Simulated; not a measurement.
# 2H-WSTe bilayer (2H stacking) in a perpendicular field, part 2 of 3

Aim: how the 2H-WSTe bilayer (2H stacking) screens a field along its normal, and what the field does to its bands. A positive field points along +c.

Plane-wave DFT, PBE-D3(BJ), built-in PAW.

So far. Step 2 (Relaxation): The lattice constant a goes from 3.365 to 3.325 Å.

## (3) Single point, field 0, start network

A sawtooth potential applies the field, turning back in the middle of the vacuum. With the dipole correction the typed value is the field outside the slab. The induced dipole is small, so the SCF threshold is tight.

The cell differs from the one that the last finished run ended in (c 52.177 → 27.882 Å).

input.yaml reads:

```yaml
crystal:
  lattice:
    - [3.3250438828, 0.0, 0.0]
    - [-1.6625219414, 2.8795724712, 0.0]
    - [0.0, 0.0, 27.881673997]
  atoms:
    - { symbol: Te, position: [0.3333333333, 0.6666666667, 0.3227926702] }
    - { symbol: W, position: [0.0, 0.0, 0.3916496972] }
    - { symbol: S, position: [0.3333333333, 0.6666666667, 0.4450128481] }
    - { symbol: Te, position: [0.0, 0.0, 0.5549422129] }
    - { symbol: W, position: [0.3333333333, 0.6666666667, 0.623872765] }
    - { symbol: S, position: [0.0, 0.0, 0.6772073298] }
kpoints:
  mp_grid: { grid: [18, 18, 1] }
  band_path:
    path: [[0, 0, 0], [0.5, 0, 0], [0.33333333, 0.33333333, 0], [0, 0, 0]]
    npoints: 16
hamiltonian:
  xc: pbe
  dispersion: d3bj
scf:
  occupations: { method: fermi_dirac, width: 0.02585 }
  convergence: { dr2_threshold: 1.0e-10 }
efield:
  axis: 3
  dipole_correction: true
  ramp_position: 0.97
  ramp_width: 0.06
  amplitude: 0
output:
  dos: { projected: true, e_range: [-6, 5] }
  write_potential: true
  write_density: true
  volumetric_format: npy
  elf: true
```

On the command line:

```sh
dft run input.yaml --threads 4 --pin off --max-ram 8192MiB --backend cpu --events-out ev --progress --plain --runs-dir out
```

Numbers of over 12 decimals in the logs are rounded to 6 here.

The program printed:

```text
[...]
Crystal: 6 atoms, lattice volume = 266.959 Å³
Basis set: ecut = 420 eV, 5277 PW (Γ)
Bands: 44, of which v1, the nominal top of the filled ones, is band 36 counted from 1 (35 counted from 0)
Symmetry: 6 space group operations
[...]
k-points: 37 of 324 (time reversal used)
[...]
SCF iter   1: F=—  HF=-36538.443120 eV  |F-HF|=—  |Δ(HF+E_count)|=         —  Δρ=4.10e-3  dr2=5.13e-1  ethr=1.77e-3  p=-0.035 e·Å  D=-2.36e-2 V/Å  ΔV_dip=0.66 eV  dr2_dipole=2.48e-1  V_vac-E_F(+/−)=4.68/4.02 eV  ⟨swp⟩=11.6  Hψ=7981  notcnv=0
efield: sawtooth ramp at fractional position 0.9700 (set: `efield.ramp_position`, or a place that a band, a saddle search or an elastic batch's reference lends), width 0.0600; the density the first Hamiltonian is built on has a dipole p = -0.035 e·Å; the dipole correction subtracts the counter field D = -2.36e-2 V/Å, which shifts the + side's vacuum level by +0.66 eV against the − side's; the planar-averaged density in the ramp window peaks in size at 3.4e-5 e/Å³
[...]
SCF iter   2: F=—  HF=-36538.407560 eV  |F-HF|=—  |Δ(HF+E_count)|=   3.56e-2  Δρ=5.13e-3  dr2=7.02e-1  ethr=7.12e-4  p=-0.147 e·Å  D=-9.97e-2 V/Å  ΔV_dip=2.78 eV  dr2_dipole=2.71e-1  V_vac-E_F(+/−)=5.85/3.07 eV  ⟨swp⟩=3.2  Hψ=2474  notcnv=0  defer=67
[...]
SCF iter  15: F=-36538.361292 eV  HF=-36538.361292 eV  |F-HF|=1.16e-10  |Δ(HF+E_count)|=  6.55e-11  Δρ=7.26e-8  dr2=6.08e-11  ethr=1.00e-12  p=-0.136 e·Å  D=-9.23e-2 V/Å  ΔV_dip=2.57 eV  dr2_dipole=5.90e-12  V_vac-E_F(+/−)=5.65/3.08 eV  ⟨swp⟩=14.5  Hψ=4858  notcnv=0
SCF 1 converged in 15 iterations: F = -36538.361292 eV  dr2 = 6.08e-11
[...]
NSCF: frozen V_eff on 49 k-points
efield: sawtooth ramp at fractional position 0.9700 (kept from the solve that this one continues, or follows in the run), width 0.0600; the density the first Hamiltonian is built on has a dipole p = -0.136 e·Å; the dipole correction subtracts the counter field D = -9.23e-2 V/Å, which shifts the + side's vacuum level by +2.57 eV against the − side's; the planar-averaged density in the ramp window peaks in size at 4.9e-6 e/Å³
[...]
SCF converged after 15 iterations
Free energy (F): -36538.361292 eV
[...]
Internal energy: -36538.360592 eV  (E = F + TS)
E sigma→0 (E₀):  -36538.360942 eV
Entropy (-TS):   -0.000700 eV (-0.117 meV/atom)
Fermi energy:    3.906648 eV
Dipole field:    D = -0.092249 V/Å  (p = -0.136095 e·Å, saw-weighted, corrected)
Work function:   Φ+ = 5.6540 eV   Φ− = 3.0819 eV
Levels:          The Fermi level and band energies are counted from a zero that moves with the ramp; work functions are not
[...]
--- Band table (eV; the first three rows and the last of 37) ---
  k-point 0: bands = [... 32 lower, 2.9840, 2.9840, 3.0926, 3.8607, 5.3732, 5.3732, 6.2763, 6.4782, ... 4 higher]
  k-point 1: bands = [... 32 lower, 2.8277, 2.9359, 3.1078, 3.8325, 5.3484, 5.4110, 6.1037, 6.4191, ... 4 higher]
  k-point 2: bands = [... 32 lower, 2.5284, 2.8247, 2.9621, 3.7383, 5.2772, 5.4545, 5.5486, 6.3220, ... 4 higher]
  k-point 36: bands = [... 32 lower, 0.6082, 1.6125, 2.3917, 3.5219, 4.0845, 5.0265, 5.2430, 6.0048, ... 4 higher]
```

It took 40 s on 4 threads of AMD EPYC (Zen 3), shared host; peak memory 0.91 GiB; 2.5 min of CPU time.

Reading the cycles: dr2 is the Hartree energy of the density residual (eV), the measure of convergence; HF is the Harris–Foulkes estimate of the energy, which meets the free energy F at convergence.

Numbers from this step:

| Property | Result |
| --- | --- |
| energy at zero smearing | -36538.3609 eV |
| dipole along the normal | -0.1361 e·Å |
| gap along the path | 0.1118 eV |
| smallest direct gap along the path | 0.5626 eV |
| step between the vacuum levels | 2.572 eV |
| ionisation energy, upper face | 5.700 eV |
| electron affinity, upper face | 5.588 eV |
| ionisation energy, lower face | 3.128 eV |
| gap, the smaller of path and mesh | 0.1118 eV |

Running mean over a fixed 2.8 Å (it still follows the layers) of the planar mean; the ramp of the sawtooth is left out. The electron's electrostatic potential energy less the Fermi level by z:

```
z (Å)  electron's electrostatic potential energy less the Fermi level (eV)
    4                                                                 3.08
    5                                                                 3.08
    6                                                                 2.98
    7                                                                 1.52
    8                                                               -0.875
    9                                                                -4.35
   10                                                                -8.85
   11                                                                -10.8
   12                                                                -9.09
   13                                                                -2.88
   14                                                               -0.812
   15                                                                -1.57
   16                                                                -5.92
   17                                                                -9.02
   18                                                                -9.71
   19                                                                -4.11
   20                                                                 1.27
   21                                                                 5.11
   22                                                                 5.63
   23                                                                 5.65
   24                                                                 5.65
```

The density of states has structure finer than the step of the table below, so its rows give means over 0.25 eV, whole bins alone (the curve runs from -6 to 2.05 eV). Peaks (eV: height): -5.890: 9.34, -5.260: 9.31, -4.100: 17.1, -3.490: 11.0, -1.750: 12.3, -0.650: 11.9, 1.440: 9.88.

The density of states by energy, zero at the Fermi level of the run, which the smearing sets inside the gap; means over each step:

```
energy (eV)  density of states (states/eV a cell)
      -5.75                                  4.86
      -5.50                                  4.39
      -5.25                                  4.63
      -5.00                                  4.05
      -4.75                                  4.01
      -4.50                                  4.12
      -4.25                                  5.99
      -4.00                                  5.95
      -3.75                                  3.09
      -3.50                                  5.65
      -3.25                                  6.71
      -3.00                                  5.21
      -2.75                                  3.87
      -2.50                                  2.80
      -2.25                                  4.99
      -2.00                                  5.11
      -1.75                                  5.53
      -1.50                                  2.95
      -1.25                                  2.65
      -1.00                                  1.27
      -0.75                                  3.45
      -0.50                                  3.68
      -0.25                                 0.694
       0.00                                 0.526
       0.25                                  3.06
       0.50                                  2.49
       0.75                                  1.33
       1.00                                  3.51
       1.25                                  5.83
       1.50                                  5.13
       1.75                                  1.65
```

Projected DOS per atom over height of the atomic layer and energy from the Fermi level. Layers: Te W S Te W S from below.

Ten even steps from '_' (0.00 states/eV) to '@' (3.19 states/eV), each cell a mean:
```
__--....--__
__--::..--__
::@@..__..__
..--________
::++________
__..________
________::__
______::**::
______..::__
__..__..--__
::**::::....
..--__++::--
..--__....__
::::....--::
==::::..--==
--......::--
..::::::::--
..----..::--
::::--......
..::::::::::
::::::..::::
::::--::....
```
Columns: height of the atomic layer (Å) from 9 to 18.9 (not evenly spaced); rows upwards: energy from the Fermi level (eV) from -5.96 to 2.05.

The electronic bands at the labelled points (eV, zero at the Fermi level of the run, which the smearing sets inside the gap):

```
  point  band 33  band 34  band 35  band 36  band 37  band 38  band 39  band 40
      Γ    -0.92    -0.92    -0.81    -0.05     1.47     1.47     2.37     2.57
halfway    -2.19    -1.83    -1.15    -0.82     0.36     1.16     1.47     2.07
      M    -2.18    -1.91    -1.03    -0.74     0.87     1.05     1.97     2.19
halfway    -2.74    -2.27    -1.62    -0.48     0.61     1.36     1.67     2.00
      K    -3.30    -2.29    -1.51    -0.38     0.18     1.12     1.34     2.10
halfway    -2.03    -1.77    -1.72    -0.56     0.12     0.99     1.17     1.83
      Γ    -0.92    -0.92    -0.81    -0.05     1.47     1.47     2.37     2.57
```

Electrostatic potential energy in the ca plane at fractional y = 0.667, with atoms of Te and S and W within 0.2 Å of it. With pseudopotentials it is smooth inside the atoms' cores, unlike the true potential.

Values in eV, 5 rows by 16 columns, each cell a mean:
```
  8   8   8   8   8   7   5   3  -4  -8   4   7   4 -10  -1   3
  8   8   8   8   8   7   0  -5  -2  -4   0   5   5  -4   0  -6
  8   8   8   8   8   6  -6  -2  -3  -1 -28  -6   7   4  -7 -35
  8   8   8   8   8   6  -4   4  -4  -3 -31 -10   7   5 -10 -37
  8   8   8   8   8   7  -4  -9  -1  -2 -10   3   6   0  -2 -19
```
Columns run along c (16.0 Å, from fractional 0.07 to 0.64 of the cell; values clipped at the 3rd and 97th percentile), rows up along a (3.3 Å). Atoms in or near the plane, at fractional coordinates: Te at (0.32, 0.33), S at (0.45, 0.33), W at (0.62, 0.33).

ELF in the ca plane at fractional y = 0.667, with atoms of Te and S and W within 0.2 Å of it. It is the smooth field of the valence electrons, not physical close to the nuclei.

Ten even steps from '0' (0.00) to '9' (0.93), each cell a mean:
```
00000000000000001234442223223321025665555333
00000000000000001123332123212110026765555433
00000000000000124555554222245653014655554222
00000000000001467764455422478887302445553354
00000000000013688641135422686689610123433666
00000000000024788620024423662179820012224623
00000000000014788630024423674389710012324645
00000000000002578753345422588898511234543566
00000000000000246765555322357775113555553222
```
Columns run along c (16.0 Å, from fractional 0.07 to 0.64 of the cell), rows up along a (3.3 Å). Atoms in or near the plane, at fractional coordinates: Te at (0.32, 0.33), S at (0.45, 0.33), W at (0.62, 0.33).

Valence density in the ca plane at fractional y = 0.667, with atoms of Te and S and W within 0.2 Å of it. It is the smooth field of the valence electrons, not physical close to the nuclei.

Ten steps, logarithmic in the rise over the least value, from '0' (0 e/Å³) to '9' (14 e/Å³), each cell a mean:
```
00000000000001122223332211000112333222222332
00000000000001112223332111000112333222222332
00000000000012222222322222100112332222222222
00000000000123454322223343210011222234543221
00000000000135786422223444421001122357764211
00000000000237998422224424431000112367775311
00000000000136897422224434421001112367775211
00000000000124665322223444321011222246654221
00000000000012333222222332210012222223332222
```
Columns run along c (16.0 Å, from fractional 0.13 to 0.71 of the cell), rows up along a (3.3 Å). Atoms in or near the plane, at fractional coordinates: Te at (0.32, 0.33), S at (0.45, 0.33), W at (0.62, 0.33).

The gap is 0.11 eV, with the valence edge 5.70 eV and the conduction edge 5.59 eV under the upper vacuum level. Spin-orbit coupling, left out in this run, matters for the bands of elements this heavy.

## (4) Atoms held, field 0.1 V/Å

Edit input.yaml of step 3 so:

```diff
@@ -26,7 +26,6 @@
   dipole_correction: true
-  ramp_position: 0.97
-  ramp_width: 0.06
-  amplitude: 0
+  ramp_position: 0.9552
+  ramp_width: 0.0778
+  amplitude: 0.1
 output:
-  dos: { projected: true, e_range: [-6, 5] }
   write_potential: true
@@ -34,2 +33 @@
   volumetric_format: npy
-  elf: true
```

The program printed:

```text
[...]
Crystal: 6 atoms, lattice volume = 266.959 Å³
Basis set: ecut = 420 eV, 5277 PW (Γ)
Bands: 44, of which v1, the nominal top of the filled ones, is band 36 counted from 1 (35 counted from 0)
Symmetry: 6 space group operations
[...]
k-points: 37 of 324 (time reversal used)
[...]
k-point 0: bands = [... 32 lower, 3.0107, 3.0107, 3.1025, 3.8961, 5.3753, 5.3753, 6.0846, 6.4740, ... 4 higher]
  k-point 1: bands = [... 32 lower, 2.8501, 2.9625, 3.1208, 3.8682, 5.3504, 5.4132, 6.0349, 6.2867, ... 4 higher]
  k-point 2: bands = [... 32 lower, 2.5494, 2.8510, 2.9739, 3.7737, 5.2747, 5.4565, 5.5414, 6.3181, ... 4 higher]
  k-point 36: bands = [... 32 lower, 0.6219, 1.6420, 2.3906, 3.5479, 4.0850, 5.0258, 5.2694, 6.0027, ... 4 higher]
[key lines of the parts left out:]
SCF converged after 20 iterations
Free energy (F): -36538.350865 eV
Fermi energy:    3.921586 eV
Dipole field:    D = -0.048990 V/Å  (p = -0.072276 e·Å, saw-weighted, corrected)
```

It took 46 s on 4 threads; peak memory 0.89 GiB.

The dipole is -0.0723 e·Å, 0.0638 e·Å from its value without field, and the gap 0.072 eV.

## (5) Single point, field -0.1 V/Å

Edit input.yaml of step 4 so:

```diff
@@ -28,3 +28,3 @@
   ramp_width: 0.0778
-  amplitude: 0.1
+  amplitude: -0.1
 output:
```

The program printed:

```text
[...]
Crystal: 6 atoms, lattice volume = 266.959 Å³
Basis set: ecut = 420 eV, 5277 PW (Γ)
Bands: 44, of which v1, the nominal top of the filled ones, is band 36 counted from 1 (35 counted from 0)
Symmetry: 6 space group operations
[...]
k-points: 37 of 324 (time reversal used)
[...]
k-point 0: bands = [... 32 lower, 2.9792, 2.9792, 3.1158, 3.8472, 5.4081, 5.4081, 6.4804, 6.5208, ... 4 higher]
  k-point 1: bands = [... 32 lower, 2.8292, 2.9312, 3.1264, 3.8185, 5.3832, 5.4459, 6.1710, 6.4617, ... 4 higher]
  k-point 2: bands = [... 32 lower, 2.5324, 2.8203, 2.9823, 3.7240, 5.3160, 5.4896, 5.5923, 6.3642, ... 4 higher]
  k-point 36: bands = [... 32 lower, 0.6263, 1.6058, 2.4308, 3.5184, 4.1219, 5.0635, 5.2384, 6.0441, ... 4 higher]
[key lines of the parts left out:]
SCF converged after 18 iterations
Free energy (F): -36538.378048 eV
Fermi energy:    3.920892 eV
Dipole field:    D = -0.134772 V/Å  (p = -0.198830 e·Å, saw-weighted, corrected)
```

Run time: 49 s. Hardware: 4 threads; peak memory 0.89 GiB; 3 min of CPU time.

The dipole is -0.199 e·Å, -0.0627 e·Å from its value without field, and the gap 0.167 eV.

## (6) Single point, field 0.2 V/Å

Edit input.yaml of step 5 so:

```diff
@@ -28,3 +28,3 @@
   ramp_width: 0.0778
-  amplitude: -0.1
+  amplitude: 0.2
 output:
```

The program printed:

```text
[...]
Crystal: 6 atoms, lattice volume = 266.959 Å³
Basis set: ecut = 420 eV, 5277 PW (Γ)
Bands: 44, of which v1, the nominal top of the filled ones, is band 36 counted from 1 (35 counted from 0)
Symmetry: 6 space group operations
[...]
k-points: 37 of 324 (time reversal used)
[...]
k-point 0: bands = [... 32 lower, 3.0161, 3.0161, 3.0988, 3.9104, 5.3664, 5.3664, 5.8495, 6.4597, ... 4 higher]
  k-point 1: bands = [... 32 lower, 2.8531, 2.9679, 3.1188, 3.8825, 5.3413, 5.4043, 5.8674, 6.1959, ... 4 higher]
  k-point 2: bands = [... 32 lower, 2.5516, 2.8563, 2.9710, 3.7875, 5.2596, 5.4474, 5.5212, 6.1438, ... 4 higher]
  k-point 36: bands = [... 32 lower, 0.6202, 1.6510, 2.3791, 3.5532, 4.0751, 5.0136, 5.2745, 5.9898, ... 4 higher]
[key lines of the parts left out:]
SCF converged after 22 iterations
Free energy (F): -36538.346859 eV
Fermi energy:    3.920192 eV
Dipole field:    D = -0.005238 V/Å  (p = -0.007728 e·Å, saw-weighted, corrected)
```

The job ended after 47 s (4 threads; peak memory 0.89 GiB).

The dipole is -0.00773 e·Å, 0.128 e·Å from its value without field, and the gap 0.043 eV.

(Continued in part 3 of 3.)

[Logs are printed without paths, hosts, clocks, repeated set-up lines and the standing remarks that a program may print on its own settings, such as how far it seeks lower states.]

[Hosts, paths, dates, database ids (printed as entryN), source tags and the programs' standing remarks are cut or masked in the printed files.]

[Maps of the electrostatic potential energy from the program leave out the sawtooth potential of an applied field or a dipole correction, so their vacuum need not be flat; planar profiles and work functions include it.]

[The density of states shown here was stored with 400 of the rows of the run's finer table, so its peaks can read low, often by over a quarter, or be missed, and its means over a window can be off by a tenth or more.]
